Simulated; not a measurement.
# Pd(110) / 4.0 Å vacuum / Pt(110): current against voltage, part 2 of 2

Do two unlike metals across vacuum rectify? Test case: Pd(110) / 4.0 Å vacuum / Pt(110).

unnamed code; plane-wave DFT, PBE, PAW files; density and current solved under bias between two reservoirs (Landauer), atoms on ideal sites; PAW set soft_1 (the session's first sound run).

So far: Starting point; Current against voltage.

## (2) Current against voltage (continued)

Valence density in the ca plane at fractional y = 0.000, with atoms of Pd and Pt within 0.2 Å of it. It is the smooth field of the valence electrons, not physical close to the nuclei.

Ten even steps from '0' (0 e/Å³) to '9' (15 e/Å³), each cell a mean:
```
48620002684000048720000000365200014652000256
13200000231000013210000000122100002320000023
00000000000000000000000000000000000000000000
00000000000000000000000000000000000000000000
00000000000000000000000000000000000000000000
11100000110000001100000000011000001110000011
36410001463000025520000000244200013541000145
69820003895100159830000001476300015752000257
```
Columns run along c (16.0 Å, from fractional 0.37 to 0.62 of the cell), rows up along a (2.8 Å). Atoms in or near the plane, at fractional coordinates: Pd at (0.38, 0.00), Pd at (0.42, 0.00), Pd at (0.46, 0.00), Pt at (0.53, 0.00), Pt at (0.57, 0.00), Pt at (0.62, 0.00).

The biased cycles converged, and the potential of a lead differs from one period to the next by at most 65 meV, more than the few hundredths of an eV wanted.

By hand: at 1 V the transmission averages 0.292 per spin between −V/2 and V/2, so I ≈ G0 T V = 7.748×10⁻⁵ S × 0.292 × 1 V = 2.3e-5 A, against 2.3e-5 A from the program's sum.

## (3) Slope of the curve

This step: plane-wave DFT, PBE, PAW files; density and current solved under bias between two reservoirs (Landauer), differences of the sweep; PAW set soft_1.

Table of dI/dV by differences by bias:

```
bias (V)  dI/dV by differences (G0 a cell)
  -0.750                             0.302
  -0.250                             0.326
   0.250                             0.319
   0.750                             0.266
```

Rectification, by row:

```
|V| (V)  I(+V) / |I(-V)|
    0.5           0.9762
      1           0.9305
```

## (4) The same junction, with changed settings: hamiltonian.dispersion = "d4"

The run is repeated with changed settings as a check of sensitivity.

This step: plane-wave DFT, PBE, PAW files; density and current solved under bias between two reservoirs (Landauer), atoms on ideal sites; changed: hamiltonian.dispersion = "d4"; PAW set soft_1.

Contents of input.yaml:

```yaml
crystal:
  lattice:
    - [2.7505039575, 0.0, 0.0]
    - [0.0, 3.8898, 0.0]
    - [0.0, 0.0, 62.5556011232]
  atoms:
    - { symbol: Pd, position: [0.0, 0.0, 0.1119004513] }
    - { symbol: Pd, position: [0.5, 0.5, 0.1338849252] }
    - { symbol: Pd, position: [0.0, 0.0, 0.1558693991] }
    - { symbol: Pd, position: [0.5, 0.5, 0.177853873] }
    - { symbol: Pd, position: [0.0, 0.0, 0.1998383469] }
    - { symbol: Pd, position: [0.5, 0.5, 0.2218228207] }
    - { symbol: Pd, position: [0.0, 0.0, 0.2438072946] }
    - { symbol: Pd, position: [0.5, 0.5, 0.2657917685] }
    - { symbol: Pd, position: [0.0, 0.0, 0.2877762424] }
    - { symbol: Pd, position: [0.5, 0.5, 0.3097607162] }
    - { symbol: Pd, position: [0.0, 0.0, 0.3317451901] }
    - { symbol: Pd, position: [0.5, 0.5, 0.353729664] }
    - { symbol: Pd, position: [0.0, 0.0, 0.3757141379] }
    - { symbol: Pd, position: [0.5, 0.5, 0.3976986117] }
    - { symbol: Pd, position: [0.0, 0.0, 0.4196830856] }
    - { symbol: Pd, position: [0.5, 0.5, 0.4416675595] }
    - { symbol: Pd, position: [0.0, 0.0, 0.4636520334] }
    - { symbol: Pt, position: [0.0, 0.0, 0.5275951484] }
    - { symbol: Pt, position: [0.5, 0.5, 0.5501266734] }
    - { symbol: Pt, position: [0.0, 0.0, 0.5726581985] }
    - { symbol: Pt, position: [0.5, 0.5, 0.5951897235] }
    - { symbol: Pt, position: [0.0, 0.0, 0.6177212485] }
    - { symbol: Pt, position: [0.5, 0.5, 0.6402527735] }
    - { symbol: Pt, position: [0.0, 0.0, 0.6627842985] }
    - { symbol: Pt, position: [0.5, 0.5, 0.6853158235] }
    - { symbol: Pt, position: [0.0, 0.0, 0.7078473485] }
    - { symbol: Pt, position: [0.5, 0.5, 0.7303788736] }
    - { symbol: Pt, position: [0.0, 0.0, 0.7529103986] }
    - { symbol: Pt, position: [0.5, 0.5, 0.7754419236] }
    - { symbol: Pt, position: [0.0, 0.0, 0.7979734486] }
    - { symbol: Pt, position: [0.5, 0.5, 0.8205049736] }
    - { symbol: Pt, position: [0.0, 0.0, 0.8430364986] }
    - { symbol: Pt, position: [0.5, 0.5, 0.8655680236] }
    - { symbol: Pt, position: [0.0, 0.0, 0.8880995487] }
kpoints:
  mp_grid: { grid: [7, 5, 1] }
hamiltonian:
  xc: pbe
  dispersion: d4
  pseudopotentials: { kind: paw, paw: { folder: soft_1 } }
scf:
  occupations: { method: fermi_dirac, width: 0.1 }
  max_iter: 80
output:
  current_voltage:
    leads: [[7, 9], [24, 26]]
    bias: [0.5, -0.5, 1.0, -1.0]
    kmesh: [16, 12]
    de: 0.036
    electrode_ends: [16, 17]
  write_potential: true
  write_density: true
  volumetric_format: npy
```

The run is started by

```sh
> dft run input.yaml --threads 4 --pin off --max-ram 15360MiB --backend cpu --events-out ev --progress --plain --runs-dir out
```

Numbers of over 12 decimals in the logs are rounded to 6 here.

What it wrote:

```text
[...]
Crystal: 34 atoms, lattice volume = 669.277 Å³
Basis set: ecut = 420 eV, 13109 PW (Γ)
Bands: 368, of which v1, the nominal top of the filled ones, is band 306 counted from 1 (305 counted from 0)
Symmetry: 4 space group operations
[...]
k-points: 12 of 35
[...]
SCF iter   1: F=—  HF=-331519.455054 eV  |F-HF|=—  |Δ(HF+E_count)|=         —  Δρ=1.77e-1  dr2=1.91e4  ethr=3.10e-3  ⟨swp⟩=6.0  Hψ=16319  notcnv=0  defer=118
[...]
SCF iter  17: F=-331475.411291 eV  HF=-331475.411291 eV  |F-HF|=2.03e-8  |Δ(HF+E_count)|=   2.08e-8  Δρ=1.24e-6  dr2=2.18e-8  ethr=1.63e-11  ⟨swp⟩=13.1  Hψ=18710  notcnv=0
SCF 1 converged in 17 iterations: F = -331475.411291 eV  dr2 = 2.18e-8
[...]
bias +0 V, iteration  1: dr2 5.13e-1 eV, mean Fermi level 15.0818 eV
bias +0 V, iteration  2: dr2 2.97e-2 eV, mean Fermi level 15.0800 eV
bias +0 V, iteration  3: dr2 1.85e-2 eV, mean Fermi level 15.0846 eV
bias +0 V, iteration  4: dr2 1.95e-3 eV, mean Fermi level 15.0825 eV
bias +0 V, iteration  5: dr2 1.14e-3 eV, mean Fermi level 15.0833 eV
bias +0 V, iteration  6: dr2 7.73e-5 eV, mean Fermi level 15.0831 eV
bias +0 V, iteration  7: dr2 4.06e-5 eV, mean Fermi level 15.0832 eV
bias +0 V, iteration  8: dr2 1.93e-5 eV, mean Fermi level 15.0830 eV
bias +0 V, iteration  9: dr2 3.15e-6 eV, mean Fermi level 15.0831 eV
bias +0 V, iteration 10: dr2 2.58e-7 eV, mean Fermi level 15.0831 eV
bias +0 V, iteration 11: dr2 7.25e-8 eV, mean Fermi level 15.0831 eV
bias +0.5 V, iteration  1: dr2 2.28e3 eV, mean Fermi level 15.1263 eV
bias +0.5 V, iteration  2: dr2 4.89e2 eV, mean Fermi level 15.0795 eV
bias +0.5 V, iteration  3: dr2 1.86e1 eV, mean Fermi level 15.0909 eV
bias +0.5 V, iteration  4: dr2 2.89e0 eV, mean Fermi level 15.0884 eV
bias +0.5 V, iteration  5: dr2 2.59e-2 eV, mean Fermi level 15.0877 eV
bias +0.5 V, iteration  6: dr2 5.24e-2 eV, mean Fermi level 15.0870 eV
bias +0.5 V, iteration  7: dr2 9.25e-3 eV, mean Fermi level 15.0868 eV
bias +0.5 V, iteration  8: dr2 2.67e-4 eV, mean Fermi level 15.0869 eV
bias +0.5 V, iteration  9: dr2 1.47e-4 eV, mean Fermi level 15.0871 eV
bias +0.5 V, iteration 10: dr2 3.51e-5 eV, mean Fermi level 15.0870 eV
bias +0.5 V, iteration 11: dr2 4.73e-6 eV, mean Fermi level 15.0870 eV
bias +0.5 V, iteration 12: dr2 8.06e-7 eV, mean Fermi level 15.0870 eV
bias +0.5 V, iteration 13: dr2 8.71e-8 eV, mean Fermi level 15.0870 eV
bias -0.5 V, iteration  1: dr2 7.58e-2 eV, mean Fermi level 15.0804 eV
bias -0.5 V, iteration  2: dr2 1.85e-2 eV, mean Fermi level 15.0817 eV
bias -0.5 V, iteration  3: dr2 1.18e-2 eV, mean Fermi level 15.0812 eV
bias -0.5 V, iteration  4: dr2 7.24e-4 eV, mean Fermi level 15.0813 eV
bias -0.5 V, iteration  5: dr2 1.46e-4 eV, mean Fermi level 15.0812 eV
bias -0.5 V, iteration  6: dr2 4.13e-5 eV, mean Fermi level 15.0813 eV
bias -0.5 V, iteration  7: dr2 1.62e-5 eV, mean Fermi level 15.0812 eV
bias -0.5 V, iteration  8: dr2 2.54e-7 eV, mean Fermi level 15.0813 eV
bias -0.5 V, iteration  9: dr2 2.80e-7 eV, mean Fermi level 15.0813 eV
bias -0.5 V, iteration 10: dr2 1.38e-8 eV, mean Fermi level 15.0813 eV
bias +1 V, iteration  1: dr2 3.10e0 eV, mean Fermi level 15.0929 eV
bias +1 V, iteration  2: dr2 1.63e1 eV, mean Fermi level 15.0894 eV
bias +1 V, iteration  3: dr2 1.20e0 eV, mean Fermi level 15.0921 eV
bias +1 V, iteration  4: dr2 4.63e-2 eV, mean Fermi level 15.0924 eV
bias +1 V, iteration  5: dr2 1.51e-2 eV, mean Fermi level 15.0925 eV
bias +1 V, iteration  6: dr2 8.32e-3 eV, mean Fermi level 15.0923 eV
[...]
bias -1 V, iteration  7: dr2 2.45e-3 eV, mean Fermi level 15.0787 eV
bias -1 V, iteration  8: dr2 5.73e-4 eV, mean Fermi level 15.0788 eV
bias -1 V, iteration  9: dr2 2.36e-4 eV, mean Fermi level 15.0788 eV
bias -1 V, iteration 10: dr2 2.09e-4 eV, mean Fermi level 15.0788 eV
bias -1 V, iteration 11: dr2 7.62e-5 eV, mean Fermi level 15.0788 eV
bias -1 V, iteration 12: dr2 4.57e-6 eV, mean Fermi level 15.0788 eV
bias -1 V, iteration 13: dr2 8.40e-6 eV, mean Fermi level 15.0788 eV
bias -1 V, iteration 14: dr2 4.57e-6 eV, mean Fermi level 15.0788 eV
bias -1 V, iteration 15: dr2 2.33e-6 eV, mean Fermi level 15.0787 eV
bias -1 V, iteration 16: dr2 1.85e-6 eV, mean Fermi level 15.0787 eV
bias -1 V, iteration 17: dr2 4.16e-7 eV, mean Fermi level 15.0787 eV
bias -1 V, iteration 18: dr2 5.92e-8 eV, mean Fermi level 15.0788 eV
transmission: 234 of 2331 steps passed
transmission: 468 of 2331 steps passed
[...]
transmission: 2457 of 2457 steps passed
[...]
SCF converged after 17 iterations
Free energy (F): -331475.411291 eV
[...]
Internal energy: -331473.332983 eV  (E = F + TS)
E sigma→0 (E₀):  -331474.372137 eV
Entropy (-TS):   -2.078309 eV (-61.127 meV/atom)
Fermi energy:    15.076592 eV
[...]
--- Band table (eV; the first three rows and the last of 12) ---
  k-point 0: bands = [... 302 lower, 14.8281, 14.8881, 14.9065, 14.9271, 14.9420, 14.9721, 15.0425, 15.0847, ... 58 higher]
  k-point 1: bands = [... 302 lower, 14.7987, 14.8489, 14.8515, 14.8806, 14.8894, 14.9643, 15.0019, 15.0253, ... 58 higher]
  k-point 2: bands = [... 302 lower, 14.7698, 14.7952, 14.8006, 14.8174, 14.8200, 14.8304, 14.8416, 14.9027, ... 58 higher]
  k-point 11: bands = [... 302 lower, 15.1479, 15.1730, 15.1962, 15.2397, 15.2644, 15.5473, 15.5870, 16.2435, ... 58 higher]
--- Current–voltage curve ---
[...]
electrodes : end at 29.00 and 33.00 Å
  density    : 413 bands, filled at a thermal energy of 1.000e-1 eV; current at 300 K
[...]
-0.5    -1.2643e-5          -1.2408e-5           -1.2656e-5       2.3465e-7     -0.464          -1.03e-2           64.0   10
[...]
-1    -2.4334e-5          -2.3839e-5           -2.4355e-5       1.3717e-7     -0.941          -2.21e-2           64.5   18
  At 0 V the conductance is 3.3537e-5 S, 3.1346e14 S/m².
```

It took 83 min on 4 threads of Arm Neoverse V1, shared host; peak memory 6.2 GiB.

Numbers from this step:

* free energy: -331475.4113 eV
* energy at zero smearing: -331474.3721 eV

Cell area 10.699 Å². Current through one cell, I against bias:

```
bias (V)  current through one cell, I (μA)
  -1.000                             -24.3
  -0.500                             -12.6
   0.000                                 0
   0.500                              12.3
   1.000                              22.6
```

Curves for up to five of the biases; the window between the two Fermi levels is ±V/2. The transmission per spin, zone mean by energy, zero at the mean Fermi level; read off at these points:

```
energy (eV)    0 V  0.5 V  -0.5 V    1 V   -1 V
     -0.792      -      -       -  0.273  0.343
     -0.720      -      -       -  0.297  0.380
     -0.648      -      -       -  0.313  0.386
     -0.612      -      -       -  0.318  0.378
     -0.540      -  0.406   0.476  0.314  0.353
     -0.468      -  0.447   0.516  0.285  0.319
     -0.396      -  0.403   0.542  0.253  0.295
     -0.360      -  0.416   0.513  0.265  0.287
     -0.288  0.613  0.413   0.480  0.262  0.278
     -0.252  0.628  0.407   0.395  0.270  0.298
     -0.216  0.616  0.373   0.381  0.274  0.302
     -0.144  0.601  0.325   0.361  0.273  0.311
     -0.108  0.582  0.334   0.361  0.286  0.297
     -0.036  0.477  0.335   0.311  0.292  0.317
      0.000  0.411  0.336   0.322  0.296  0.333
      0.036  0.394  0.318   0.309  0.299  0.333
      0.108  0.335  0.304   0.292  0.319  0.342
      0.144  0.335  0.279   0.283  0.323  0.337
      0.216  0.257  0.234   0.265  0.327  0.344
      0.288  0.236  0.227   0.242  0.333  0.330
      0.360      -  0.234   0.245  0.306  0.295
      0.396      -  0.237   0.249  0.309  0.307
      0.468      -  0.242   0.255  0.248  0.285
      0.540      -  0.251   0.262  0.239  0.249
      0.612      -      -       -  0.244  0.264
      0.648      -      -       -  0.246  0.269
      0.720      -      -       -  0.255  0.275
      0.792      -      -       -  0.249  0.284
```

The open channels of the leads at 0 V, zone mean by energy, zero at the Fermi level:

```
energy (eV)  channels left  channels right
     -0.288           3.25            3.18
     -0.252           3.34            3.23
     -0.216           3.30            3.11
     -0.180           3.17            3.18
     -0.144           3.28            3.12
     -0.108           2.98            3.06
     -0.072           2.77            3.01
     -0.036           2.58            2.83
      0.000           2.15            2.69
      0.036           1.97            2.64
      0.072           1.72            2.39
      0.108           1.66            2.22
      0.144           1.58            2.06
      0.180           1.53            1.95
      0.216           1.23            1.83
      0.252           1.22            1.77
      0.288          0.943            1.60
```

The Hartree potential energy less that at 0 V, planar mean by z:

```
z (Å)  0.5 V (eV)  -0.5 V (eV)  1 V (eV)  -1 V (eV)
    5       0.222       -0.220     0.447     -0.433
   10       0.253       -0.251     0.508     -0.502
   15       0.247       -0.244     0.496     -0.489
   20       0.234       -0.235     0.473     -0.478
   25       0.234       -0.235     0.472     -0.481
   30       0.144       -0.154     0.307     -0.330
   35      -0.222        0.220    -0.462      0.449
   40      -0.232        0.231    -0.470      0.465
   45      -0.235        0.234    -0.470      0.470
   50      -0.243        0.245    -0.486      0.491
   55      -0.245        0.247    -0.489      0.494
   60      -0.108        0.113    -0.218      0.230
```

The conductance at 0 V is unchanged within 0.05 %.

## (5) What came out

```json
{
  "conductance at 0 V": "3.1e14 S/m²",
  "current density at -1 V": "-2.27e14 A/m²",
  "current density at -0.5 V": "-1.18e14 A/m²",
  "current density at 0.5 V": "1.15e14 A/m²",
  "current density at 1 V": "2.12e14 A/m²",
  "voltage drop at 1 V": "0.944 V"
}
```

The junction passes 2.1e14 A/m² at 1 V and has a conductance of 3.1e14 S/m² at 0 V. With 0.43 G0 per surface cell the junction passes 20 % of the leads' 2.2 channels, far from deep tunnelling. 94.4 % of the bias falls between the cuts in the two leads at 1 V, the rest at the reservoirs. From 0.5 to 1 V in size, I/V changes by a factor of 0.92 on the positive branch (near linear) and 0.96 on the negative one (near linear). The conductance at 0 V is 1.4 times I/V at 0.5 V: the 0 V transmission averaged over ±0.25 eV is 0.45; the step from there to 0.32 is the change of the transmission under bias. At ±1 V the two directions differ by 7.5 % (7.5 % on the half mesh), too little to show a rectification. The leads' potential fails to repeat by up to 65 meV, more than the few hundredths of an eV wanted. On every other k-point the current differs by up to 3.0 % (at 0.5 V), a sign, though no proof, that the mesh serves. Spin-orbit coupling is left out, which matters for Pt. Pt(110) is compressed by 0.82 % in plane to fit Pd(110), at its own atomic volume.

[Logs are printed without paths, hosts, clocks, repeated set-up lines and the standing remarks that a program may print on its own settings, such as how far it seeks lower states.]

[Hosts, paths, dates, database ids (printed as entryN), source tags and the programs' standing remarks are cut or masked in the printed files.]
